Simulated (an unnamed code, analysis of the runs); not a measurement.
# From contact to tunnelling in a linear Na chain, part 3 of 5

Wanted: the passage from contact to tunnelling in a linear Na chain.

unnamed code; DFT PBE, plane waves, PAW; relaxation of a chain's period (the session's first sound run).

So far, conductance of the junction (G₀): step 4 (transmission between the leads, stretch of the bond -0.2 Å) 0.997; step 5 (stretch of the bond 0.3 Å) 0.992.

## 6. Landauer integrals

This step: Landauer integrals over the computed T(E), interpolated linearly between its energies (analysis of the runs above).

Conductance and thermopower are moments of T(E) over the thermal window; sliding the window along E stands for a gate that leaves T(E) rigid.

Numbers from this step:

| Item | Value |
| --- | --- |
| conductance at 300 K, interpolated from T(E) | 0.9916 G₀ |
| thermopower at 300 K | -0.04792 μV/K |
| Lorenz number over L0 | 0.9988 |

T(E) held rigid; rough near sharp steps of T(E). The conductance at 300 K by shift of the leads' level:

```
shift of the leads' level (eV)  conductance at 300 K (G₀)
                         -0.95                    0.00655
                         -0.90                     0.0428
                         -0.80                      0.562
                         -0.75                      0.795
                         -0.65                      0.925
                         -0.60                      0.944
                         -0.55                      0.957
                         -0.45                      0.970
                         -0.40                      0.974
                         -0.30                      0.981
                         -0.25                      0.984
                         -0.20                      0.986
                         -0.10                      0.990
                         -0.05                      0.991
                          0.05                      0.992
                          0.10                      0.992
                          0.15                      0.991
                          0.25                      0.991
                          0.30                      0.990
                          0.40                      0.991
                          0.45                      0.991
                          0.55                      0.993
                          0.60                      0.993
                          0.65                      0.994
                          0.75                      0.995
                          0.80                      0.996
                          0.90                      0.997
                          0.95                      0.997
                          1.00                      0.997
                          1.10                      0.998
                          1.15                      0.998
                          1.25                      0.999
                          1.30                      0.999
                          1.35                      0.999
                          1.45                      1.000
                          1.50                      1.000
                          1.60                      1.000
                          1.65                      1.000
```

T(E) held rigid; rough near sharp steps of T(E). Table of thermopower at 300 K by shift of the leads' level:

```
shift of the leads' level (eV)  thermopower at 300 K (μV/K)
                         -0.95                         -490
                         -0.85                         -180
                         -0.70                        -10.7
                         -0.60                        -2.52
                         -0.45                       -0.733
                         -0.35                       -0.507
                         -0.20                       -0.348
                         -0.10                       -0.190
                          0.05                      0.00265
                          0.15                       0.0510
                          0.30                      0.00492
                          0.40                      -0.0562
                          0.55                       -0.104
                          0.65                      -0.0985
                          0.80                      -0.0709
                          0.90                      -0.0572
                          1.05                      -0.0491
                          1.15                      -0.0470
                          1.30                      -0.0389
                          1.40                      -0.0268
                          1.55                      0.00342
                          1.65                       0.0389
```

The two levels move by half the bias each and T(E) is held rigid. The current from the zero-bias T(E) by bias:

```
bias (V)  current from the zero-bias T(E) (μA)
   0.000                                     0
   0.100                                  7.68
   0.200                                  15.4
   0.300                                  23.0
   0.400                                  30.7
   0.500                                  38.4
   0.600                                  46.0
   0.700                                  53.6
   0.800                                  61.2
   0.900                                  68.9
   1.000                                  76.4
   1.100                                  84.0
   1.200                                  91.5
   1.300                                  99.0
   1.400                                   106
   1.500                                   114
   1.600                                   120
   1.700                                   125
   1.800                                   130
   1.900                                   134
   2.000                                   138
```

By hand, Mott's formula: S = −(π²k²T/3e) d ln T/dE, and π²k²T/3e = 7.33 μV/K × eV at 300 K. The computed T is 0.991 at -0.075 eV and 0.992 at +0.065 eV, so d ln T/dE ≈ 0.00671 per eV and S ≈ -0.0492 μV/K, against -0.0479 from the integrals.

The thermopower is -0.0479 μV/K. The Lorenz ratio is 1.00, where the Wiedemann-Franz law gives 1. Moving the level by up to 0.1 eV either way gives -0.19 to 0.036 μV/K.

## 7. Transmission between the leads, stretch of the bond 0.7 Å

This step: DFT PBE, plane waves, PAW; transmission of a junction in a chain (unnamed code).

The bond is now opened by 0.7 Å, the other bonds kept.

The cell differs from the one that the last finished run ended in (c 40.735 → 41.135 Å).

Input file input.yaml:

```yaml
crystal:
  lattice:
    - [7.5, 0.0, 0.0]
    - [0.0, 7.5, 0.0]
    - [0.0, 0.0, 41.1353581343]
  atoms:
    - { symbol: Na, position: [0.5, 0.5, 0.0] }
    - { symbol: Na, position: [0.5, 0.5, 0.081915251] }
    - { symbol: Na, position: [0.5, 0.5, 0.163830502] }
    - { symbol: Na, position: [0.5, 0.5, 0.245745752] }
    - { symbol: Na, position: [0.5, 0.5, 0.327661003] }
    - { symbol: Na, position: [0.5, 0.5, 0.409576254] }
    - { symbol: Na, position: [0.5, 0.5, 0.508508495] }
    - { symbol: Na, position: [0.5, 0.5, 0.590423746] }
    - { symbol: Na, position: [0.5, 0.5, 0.672338997] }
    - { symbol: Na, position: [0.5, 0.5, 0.754254248] }
    - { symbol: Na, position: [0.5, 0.5, 0.836169498] }
    - { symbol: Na, position: [0.5, 0.5, 0.918084749] }
kpoints:
  mp_grid: { grid: [1, 1, 3] }
scf:
  occupations: { method: fermi_dirac, width: 0.05 }
hamiltonian:
  xc: pbe
output:
  transmission:
    e_range: [-2, 2]
    de: 0.035
    kmesh: [1, 1]
    reduced_basis: true
    leads: [[11, 0]]
  dos: { projected: true, e_range: [-4, 3] }
  write_potential: true
  write_density: true
  volumetric_format: npy
```

Command:

```bash
> dft run input.yaml --threads 4 --pin off --max-ram 8192MiB --backend cpu --events-out ev --progress --plain --runs-dir out
```

Numbers of over 12 decimals in the logs are rounded to 6 here.

The log of the run:

```text
[...]
Crystal: 12 atoms, lattice volume = 2313.864 Å³
Basis set: ecut = 420 eV, 45313 PW (Γ)
Bands: 66, of which v1, the nominal top of the filled ones, is band 54 counted from 1 (53 counted from 0)
Symmetry: 16 space group operations
[...]
k-points: 2 of 3
[...]
basis      : 497 plane waves across, 52 finite elements along
  points     : 1, standing for a mesh of 1 x 1
[...]
filled         : 0.9 meV over the level at which it is neutral
    channels       : 1.000000e0 a spin
[...]
junction   : crystal 0 to crystal 0, -1.68 to 36.08 Å
    transmission   : 9.489303e-1 a spin
[...]
conductance    : 1.3059e14 S/m² at 300 K (1.3058e14 on every other energy)
[...]
resistance     : 3.9809e-4 Ω µm² beyond half of each lead's own
[key lines of the parts left out:]
SCF converged after 8 iterations
Free energy (F): -17831.293881 eV
Fermi energy:    -2.230006 eV
```

Elapsed: 22 s, on 4 threads of Arm Neoverse V1, shared host; peak memory 1.9 GiB.

The conductance is 0.948 G₀, with 1 channel a spin open in the lead. The conductance is 0.96 times that of the last run that gave one. The lead's Hamiltonian steps by 1.6 meV, which the program lets pass, though it counts in the error estimate.

## 8. Transmission between the leads, stretch of the bond 1.2 Å

The bond is now opened by 1.2 Å, the other bonds kept.

The cell differs from the one that the last finished run ended in (c 41.135 → 41.635 Å).

input.yaml, the sections that differ from step 7:

```yaml
crystal:
  lattice:
    - [7.5, 0.0, 0.0]
    - [0.0, 7.5, 0.0]
    - [0.0, 0.0, 41.6353581343]
  atoms:
    - { symbol: Na, position: [0.5, 0.5, 0.0] }
    - { symbol: Na, position: [0.5, 0.5, 0.080931529] }
    - { symbol: Na, position: [0.5, 0.5, 0.161863057] }
    - { symbol: Na, position: [0.5, 0.5, 0.242794586] }
    - { symbol: Na, position: [0.5, 0.5, 0.323726114] }
    - { symbol: Na, position: [0.5, 0.5, 0.404657643] }
    - { symbol: Na, position: [0.5, 0.5, 0.514410828] }
    - { symbol: Na, position: [0.5, 0.5, 0.595342357] }
    - { symbol: Na, position: [0.5, 0.5, 0.676273886] }
    - { symbol: Na, position: [0.5, 0.5, 0.757205414] }
    - { symbol: Na, position: [0.5, 0.5, 0.838136943] }
    - { symbol: Na, position: [0.5, 0.5, 0.919068471] }
# kpoints, scf, hamiltonian, output: as in step 7
```

The log of the run:

```text
[...]
Crystal: 12 atoms, lattice volume = 2341.989 Å³
Basis set: ecut = 420 eV, 45779 PW (Γ)
Bands: 66, of which v1, the nominal top of the filled ones, is band 54 counted from 1 (53 counted from 0)
Symmetry: 16 space group operations
[...]
k-points: 2 of 3
[...]
basis      : 497 plane waves across, 53 finite elements along
  points     : 1, standing for a mesh of 1 x 1
[...]
filled         : 1.0 meV over the level at which it is neutral
    channels       : 1.000000e0 a spin
[...]
junction   : crystal 0 to crystal 0, -1.68 to 36.58 Å
    transmission   : 8.354326e-1 a spin
[...]
conductance    : 1.1471e14 S/m² at 300 K (1.1469e14 on every other energy)
[...]
resistance     : 1.4576e-3 Ω µm² beyond half of each lead's own
[key lines of the parts left out:]
SCF converged after 8 iterations
Free energy (F): -17831.220433 eV
Fermi energy:    -2.234319 eV
```

Elapsed: 24 s, on 4 threads; peak memory 2 GiB.

The conductance is 0.833 G₀, with 1 channel a spin open in the lead. The conductance is 0.88 times that of the last run that gave one. The lead's Hamiltonian steps by 2.3 meV, which the program lets pass, though it counts in the error estimate.

## 9. The open system, stretch of the bond 1.8 Å

The bond is now opened by 1.8 Å, the other bonds kept.

The cell differs from the one that the last finished run ended in (c 41.635 → 42.235 Å).

Input file input.yaml:

```yaml
crystal:
  lattice:
    - [7.5, 0.0, 0.0]
    - [0.0, 7.5, 0.0]
    - [0.0, 0.0, 42.2353581343]
  atoms:
    - { symbol: Na, position: [0.5, 0.5, 0.0] }
    - { symbol: Na, position: [0.5, 0.5, 0.079781807] }
    - { symbol: Na, position: [0.5, 0.5, 0.159563613] }
    - { symbol: Na, position: [0.5, 0.5, 0.23934542] }
    - { symbol: Na, position: [0.5, 0.5, 0.319127227] }
    - { symbol: Na, position: [0.5, 0.5, 0.398909033] }
    - { symbol: Na, position: [0.5, 0.5, 0.52130916] }
    - { symbol: Na, position: [0.5, 0.5, 0.601090967] }
    - { symbol: Na, position: [0.5, 0.5, 0.680872773] }
    - { symbol: Na, position: [0.5, 0.5, 0.76065458] }
    - { symbol: Na, position: [0.5, 0.5, 0.840436387] }
    - { symbol: Na, position: [0.5, 0.5, 0.920218193] }
kpoints:
  mp_grid: { grid: [1, 1, 3] }
scf:
  occupations: { method: fermi_dirac, width: 0.05 }
hamiltonian:
  xc: pbe
output:
  transmission:
    e_range: [-2, 2]
    de: 0.035
    kmesh: [1, 1]
    reduced_basis: true
    leads: [[11, 0]]
  dos: { projected: true, e_range: [-4, 3] }
  write_potential: true
  write_density: true
  volumetric_format: npy
  elf: true
```

The log of the run:

```text
[...]
Crystal: 12 atoms, lattice volume = 2375.739 Å³
Basis set: ecut = 420 eV, 46477 PW (Γ)
Bands: 66, of which v1, the nominal top of the filled ones, is band 54 counted from 1 (53 counted from 0)
Symmetry: 16 space group operations
[...]
k-points: 2 of 3
[...]
basis      : 497 plane waves across, 53 finite elements along
  points     : 1, standing for a mesh of 1 x 1
[...]
filled         : 1.4 meV over the level at which it is neutral
    channels       : 1.000000e0 a spin
[...]
junction   : crystal 0 to crystal 0, -1.68 to 37.18 Å
    transmission   : 6.235139e-1 a spin
[...]
conductance    : 8.5270e13 S/m² at 300 K (8.5234e13 on every other energy)
[...]
resistance     : 4.4677e-3 Ω µm² beyond half of each lead's own
[key lines of the parts left out:]
SCF converged after 8 iterations
Free energy (F): -17831.149583 eV
Fermi energy:    -2.235951 eV
```

Elapsed: 24 s, on 4 threads; peak memory 2 GiB; 86 s of CPU time.

Transmission, one spin against energy, zero at the Fermi level:

```
energy (eV)  transmission, one spin
      -2.00                       0
      -1.90                       0
      -1.79                       0
      -1.69                       0
      -1.58                       0
      -1.48                       0
      -1.37                       0
      -1.23                       0
      -1.12                       0
      -1.02                       0
      -0.92                       0
      -0.81                  0.0281
      -0.70                   0.123
      -0.60                   0.212
      -0.49                   0.298
      -0.39                   0.363
      -0.28                   0.434
      -0.18                   0.527
      -0.07                   0.603
      -0.01                   0.624
       0.07                   0.621
       0.17                   0.597
       0.28                   0.579
       0.38                   0.586
       0.48                   0.617
       0.59                   0.662
       0.69                   0.707
       0.80                   0.747
       0.91                   0.781
       1.01                   0.814
       1.11                   0.849
       1.22                   0.885
       1.36                   0.932
       1.47                   0.961
       1.57                   0.984
       1.68                   0.998
       1.71                   1.000
       1.78                   0.997
       1.89                   0.961
       1.99                   0.826
```

The conductance is 0.619 G₀, with 1 channel a spin open in the lead. The conductance is 0.74 times that of the last run that gave one. The lead's Hamiltonian steps by 2.6 meV, which the program lets pass, though it counts in the error estimate.

## 10. Conductance and thermopower from T(E)

This step: Landauer integrals over the computed T(E), interpolated linearly between its energies (analysis of the runs above).

Numbers from this step:

| Item | Value |
| --- | --- |
| conductance at 300 K, interpolated from T(E) | 0.6186 G₀ |
| thermopower at 300 K | -1.456 μV/K |
| Lorenz number over L0 | 0.9760 |

T(E) held rigid; rough near sharp steps of T(E). Conductance at 300 K against shift of the leads' level:

```
shift of the leads' level (eV)  conductance at 300 K (G₀)
                         -0.85                     0.0130
                         -0.75                     0.0831
                         -0.70                      0.126
                         -0.60                      0.212
                         -0.50                      0.292
                         -0.40                      0.357
                         -0.35                      0.389
                         -0.25                      0.465
                         -0.15                      0.549
                         -0.05                      0.607
                          0.00                      0.619
                          0.10                      0.612
                          0.20                      0.591
                          0.25                      0.584
                          0.35                      0.584
                          0.45                      0.607
                          0.55                      0.645
                          0.60                      0.666
                          0.70                      0.708
                          0.80                      0.746
                          0.85                      0.763
                          0.95                      0.795
                          1.05                      0.827
                          1.15                      0.861
                          1.20                      0.878
                          1.30                      0.912
                          1.40                      0.943
                          1.50                      0.969
                          1.55                      0.979
                          1.65                      0.994
```

T(E) held rigid; rough near sharp steps of T(E). Table of thermopower at 300 K by shift of the leads' level:

shift of the leads' level (eV), thermopower at 300 K (μV/K) and a bar from the least value:
```
    -0.85       -220 
    -0.75        -74 ####################
    -0.60        -29 ##########################
    -0.50        -18 ###########################
    -0.35        -13 ############################
    -0.25        -13 ############################
    -0.15        -10 ############################
     0.00         -1 ##############################
     0.10          2 ##############################
     0.20          2 ##############################
     0.35         -1 #############################
     0.45         -4 #############################
     0.60         -5 #############################
     0.70         -4 #############################
     0.80         -3 #############################
     0.95         -3 #############################
     1.05         -3 #############################
     1.15         -3 #############################
     1.30         -3 #############################
     1.40         -2 #############################
     1.55         -1 ##############################
     1.65         -1 ##############################
```

The two levels move by half the bias each and T(E) is held rigid. The current from the zero-bias T(E) by bias:

```
bias (V)  current from the zero-bias T(E) (μA)
   0.000                                     0
   0.100                                  4.78
   0.200                                  9.48
   0.300                                  14.0
   0.400                                  18.4
   0.500                                  22.5
   0.600                                  26.5
   0.700                                  30.4
   0.800                                  34.1
   0.900                                  37.7
   1.000                                  41.3
   1.100                                  44.8
   1.200                                  48.3
   1.300                                  51.6
   1.400                                  54.9
   1.500                                  58.1
   1.600                                  61.2
   1.700                                  64.2
   1.800                                  67.2
   1.900                                  70.3
   2.000                                  73.4
```

The thermopower is -1.46 μV/K. The Lorenz ratio is 0.98, where the Wiedemann-Franz law gives 1. Moving the level by up to 0.1 eV either way gives -7.3 to 2.1 μV/K.

(Part 3 of 5 ends here.)

[Logs are printed without paths, hosts, clocks, repeated set-up lines and the standing remarks that a program may print on its own settings, such as how far it seeks lower states.]

[Hosts, paths, dates, database ids (printed as entryN), source tags and the programs' standing remarks are cut or masked in the printed files.]
